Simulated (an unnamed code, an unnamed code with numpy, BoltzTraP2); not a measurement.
# Sr2SeO (invented, started as CuAu-ordered zincblende): electron mobility, acoustic against temperature, fitted and tested on a withheld row

System: Sr2SeO (invented, started as CuAu-ordered zincblende), 1 O, 1 Se and 2 Sr in the cell, space group P4/mmm. Cell as run: a = 4.833, b = 4.833, c = 4.057 Å, angles 90.0, 90.0, 90.0°, 4 atoms. From the study “Sr2SeO (invented, started as CuAu-ordered zincblende): polar coupling, polarons and model mobilities”.

Method: DFT LDA, scalar-relativistic, plane waves, PAW (unnamed code). Settings shared by all rows: cutoff 420 eV. The relaxation-time mobilities include in-scattering, computed again from the inputs after a first pass without it. The continuum model cannot tell whether a carrier traps itself on a few atoms, as holes do in many halides and oxides. Two models stand side by side: the polaron model dresses the carrier and counts polar modes alone, while the relaxation-time model keeps the bare mass and adds acoustic and impurity scattering, so their mobilities need not agree. Hellwarth's formula also reads low where kT is well under the phonon energy, by about 3kT/2ħω. These are closed-form models on parabolic, isotropic bands, good for trends.

Models at n = N_ionised = 1e16 cm^-3; no intervalley or optical deformation scattering.

The table, with one value held back:

| temperature (K) | electron mobility, acoustic (cm²/Vs) |
| --- | --- |
| 100 | 93200 |
| 150 | 50700 |
| 200 | 33000 |
| 300 | 17900 |
| 400 | 11700 |
| 500 | ? |
| 700 | 5040 |

**Question.** Choose a law, fit it, and give the withheld electron mobility, acoustic (temperature = 500 K).

**Law.** Phonon-limited mobilities often follow a power of the temperature over a limited range, a straight line of ln μ against ln T. Only rows from 200 K up are used. In symbols, ln μ = c0 + c1 ln T, with electron mobility, acoustic in cm²/Vs.

**Fit.** Least squares on 4 rows: the means are 5.88617 for ln T and 9.52235 for ln μ; the sums about the means are Sxx = 0.832076 and Sxy = -1.24712. So c1 = Sxy/Sxx = -1.4988 and c0 = 9.52235 − c1 × 5.88617 = 18.345.

| temperature (K) | ln T | ln μ | computed | fit | computed − fit |
| --- | --- | --- | --- | --- | --- |
| 200 | 5.2983 | 10.4043 | 33000 | 32988.3 | 11.7 |
| 300 | 5.7038 | 9.7926 | 17900 | 17964.4 | -64.4 |
| 400 | 5.9915 | 9.3673 | 11700 | 11671.9 | 28.1 |
| 700 | 6.5511 | 8.5252 | 5040 | 5045.3 | -5.3 |

The exponent is c1 = -1.5, so μ goes as T^-1.5 over this range. This recovers the T^(−3/2) law that the deformation-potential formula has built in.

**Prediction.** At temperature = 500 K, ln T = 6.2146, the fit gives ln μ = 9.0306, so the law predicts 8354.5 cm²/Vs. The computed value is 8340 cm²/Vs, 14.5 below the prediction (0.2 % of it). The row lies between fitted rows, so this is an interpolation.

Measured cost of this study's runs, whether or not they are used above (LDA, Sr2SeO, 4 atoms), all on 2 threads of Intel Xeon Platinum 8559C (Emerald Rapids), shared host:

| program | run | k-mesh | cutoff | dense mesh | runs | wall time |
| --- | --- | --- | --- | --- | --- | --- |
| unnamed code | SCF | 4×4×4 | 420 eV | – | 1 | 2.3 s |
| unnamed code | cell relaxation | 4×4×4 | 420 eV | – | 1 | 13 s |
| unnamed code | cell relaxation | 6×6×6 | 420 eV | – | 1 | 1.7 min |
| unnamed code | cell relaxation | 6×6×8 | 420 eV | – | 2 | 9.3 to 27 s each |
| unnamed code | SCF, dense-mesh levels and bands, from a saved state | 6×6×8 | 420 eV | 12×12×14 | 1 | 18 s |
| unnamed code | SCF and states at listed k-points, from a saved state | 6×6×8 | 420 eV | – | 1 | 17 s |
| BoltzTraP2 | BoltzTraP2 interpolation and integration | – | – | 12×12×14 | 1 | 6 s |
| unnamed code | relaxation of atoms and states at listed k-points | 6×6×6 | 420 eV | – | 6 | 5.7 to 9.9 s each |
| unnamed code | SCF | 6×6×6 | 420 eV | – | 1 | 4.5 s |
| unnamed code | DFPT phonons | 6×6×8 | 420 eV | – | 1 | 2 min |

[Hosts, paths, dates, database ids (printed as entryN), source tags and the programs' standing remarks are cut or masked in the printed files.]
